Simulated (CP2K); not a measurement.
Consider tetrahydrothiophene at its PBE geometry (Å).

```xyz
13

C     0.5547   -0.8541   -0.2452
C    -0.8670   -0.5405    0.2313
C    -1.1609    0.8980   -0.2060
S     0.4102    1.8313    0.0183
C     1.4317    0.3128    0.2177
H     0.9252   -1.8114    0.1496
H     0.5709   -0.9184   -1.3436
H    -1.6088   -1.2407   -0.1798
H    -0.9135   -0.6122    1.3284
H    -1.4589    0.9405   -1.2627
H    -1.9450    1.3727    0.3960
H     1.7149    0.2035    1.2739
H     2.3465    0.4185   -0.3779
```

Method: CP2K XAS_TDP, all-electron GAPW, PBEh(45%), aug-cc-pVDZ, TDA, GW2X-corrected core level, ZORA, spin–orbit coupling.

Q: Predict the bright core excitations at the S L₂,₃ edge.

Leading lines: S4 167.80 eV. The leading line of an atom is its first one with 35 % of the strongest within 2.5 eV of its lowest line over the strength cut. Core ionisation energies at this level: S4 169.89/169.98/171.05 eV; the 2p½ level lies 1.11 eV above the 2p3/2 pair.

The first six lines of each atom computed with a strength over 0.0003:

| atom | energy (eV) | states | strength, one atom | above the computed threshold |
| --- | --- | --- | --- | --- |
| S4 (bonded to 2 C) | 166.47 | 1 | 0.0014 |  |
|  | 166.73 | 1 | 0.0015 |  |
|  | 167.54 | 1 | 0.0011 |  |
|  | 167.69 | 1 | 0.0011 |  |
|  | 167.73 | 1 | 0.0014 |  |
|  | 167.80 | 1 | 0.0022 |  |

Lines are vertical, at one geometry, with no vibrational structure. GW2X ionisation energies and lines can be off by 1 to 2 eV either way, and a good line position may hide errors that cancel. Rydberg lines, and the discretised continuum above threshold, depend on the basis and the box.

The run (CP2K, core-level spectrum, PBEh(45%), all-electron, C4H8S, 13 atoms, basis aug-cc-pVDZ) took 25 s on 2 threads of Arm Neoverse V2, shared host.

[Banner, clock and machine lines of the logs are left out without a mark of their own.]

[Logs are printed without paths, hosts, clocks, repeated set-up lines and the standing remarks that a program may print on its own settings, such as how far it seeks lower states.]

[Hosts, paths, dates, database ids (printed as entryN), source tags and the programs' standing remarks are cut or masked in the printed files.]
